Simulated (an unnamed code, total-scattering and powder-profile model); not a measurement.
**Reading a pair distribution function**

The sample is crystalline TiNiCl6. G(r) = 4πr[ρ(r) − ρ₀] is calculated in real space: each pair gives a Gaussian of variance (Ui + Uj)(1 − δ₂/r² + Qbroad²r²) and weight bi bj/⟨b⟩², damped by exp(−(Qdamp r)²/2) and cut at Qmax. Settings: X-ray weights (bi = Z), Uiso Ni 0.0035, Ti 0.0049, Cl 0.0041 Å², Qmax 18 Å⁻¹, Qdamp 0.06 Å⁻¹, Qbroad 0.02 Å⁻¹, δ₂ 2 Å², r up to 15.0 Å.

r in Å, G in Å⁻²: 0.90 -0.5, 1.00 -0.7, 1.10 -0.7, 1.20 -0.6, 1.30 -0.8, 1.40 -1.0, 1.50 -0.8, 1.60 -0.9, 1.70 -1.3, 1.80 -1.2, 1.90 -0.7, 2.00 -1.5, 2.10 -1.8, 2.20 0.9, 2.30 4.6, 2.40 4.3, 2.50 0.4, 2.60 -2.3, 2.70 -1.9, 2.80 -1.2, 2.90 -1.7, 3.00 -2.4, 3.10 -1.4, 3.20 1.6, 3.30 4.5, 3.40 4.2, 3.50 0.8, 3.60 -1.5, 3.70 -1.6, 3.80 -1.8, 3.90 -2.8, 4.00 -2.3, 4.10 0.0, 4.20 1.7, 4.30 2.1, 4.40 1.9, 4.50 1.0, 4.60 -0.1, 4.70 -0.3, 4.80 -0.2, 4.90 -1.5, 5.00 -3.1, 5.10 -2.8, 5.20 -1.3, 5.30 0.6, 5.40 2.3, 5.50 2.4, 5.60 0.3, 5.70 -0.6, 5.80 1.9, 5.90 3.8, 6.00 1.5, 6.10 -1.7, 6.20 -1.1, 6.30 1.5, 6.40 2.4, 6.50 1.4, 6.60 0.0, 6.70 -1.2, 6.80 -1.7, 6.90 -1.3, 7.00 -0.8, 7.10 -0.9, 7.20 -0.8, 7.30 -0.6, 7.40 -1.1, 7.50 -1.7, 7.60 -1.4, 7.70 -0.7, 7.80 -0.2, 7.90 0.0, 8.00 0.3, 8.10 0.7, 8.20 1.1, 8.30 1.0, 8.40 -0.1, 8.50 -0.3, 8.60 1.0, 8.70 2.1, 8.80 1.8, 8.90 1.5, 9.00 1.4, 9.10 -0.7, 9.20 -3.2, 9.30 -2.2, 9.40 1.3, 9.50 2.2, 9.60 0.0, 9.70 -1.9, 9.80 -2.2, 9.90 -2.3, 10.00 -2.1, 10.10 -1.1, 10.20 -0.4, 10.30 0.2, 10.40 2.0, 10.50 4.2, 10.60 4.4, 10.70 2.6, 10.80 0.3, 10.90 -1.4, 11.00 -1.2, 11.10 0.9, 11.20 2.1, 11.30 0.1, 11.40 -2.8, 11.50 -2.8, 11.60 -0.4, 11.70 0.9, 11.80 -0.1

Q: Which pairs make the first peaks, at what distances and how many?

| maximum (Å) | G (Å⁻²) | heaviest pairs near it |
| --- | --- | --- |
| 2.35 | 5.1 | Ni–Cl 2.352 Å, 6 per Ni on average; Ti–Cl 2.338 Å, 6 per Ti on average |
| 3.34 | 4.9 | Cl–Cl 3.280 to 3.371 Å, 10 per Cl on average |

Weights bi bj/⟨b⟩² an atom pair: Ni–Ni 2.17, Ni–Ti 1.71, Ni–Cl 1.32, Ti–Ti 1.34, Ti–Cl 1.04, Cl–Cl 0.80.

Below the shortest distance G follows −4πρ₀r with ρ₀ = 0.0495 Å⁻³, a slope of -0.622 Å⁻³. The cut at Qmax adds ripples of period 2π/Qmax = 0.35 Å.

The structure:

Space group R-3 (no. 148), a = 5.9173 Å, c = 15.9856 Å.

```
site  atom       x       y       z
  3b    Ni     1/3     2/3     1/6
  3a    Ti       0       0       0
 18f    Cl  0.9988  0.6512  0.2502
```

A made-up structure: cell and coordinates come from a PBEsol relaxation of a made-up starting structure.

The run (unnamed code, cell relaxation, PBEsol, spin-polarised, TiNiCl6, 8 atoms, k-mesh 5×5×5, cutoff 420 eV) took 53 s on 4 threads of Arm Neoverse V2, shared host.

[Logs are printed without paths, hosts, clocks, repeated set-up lines and the standing remarks that a program may print on its own settings, such as how far it seeks lower states.]

[A formula made up here can match a known compound.]
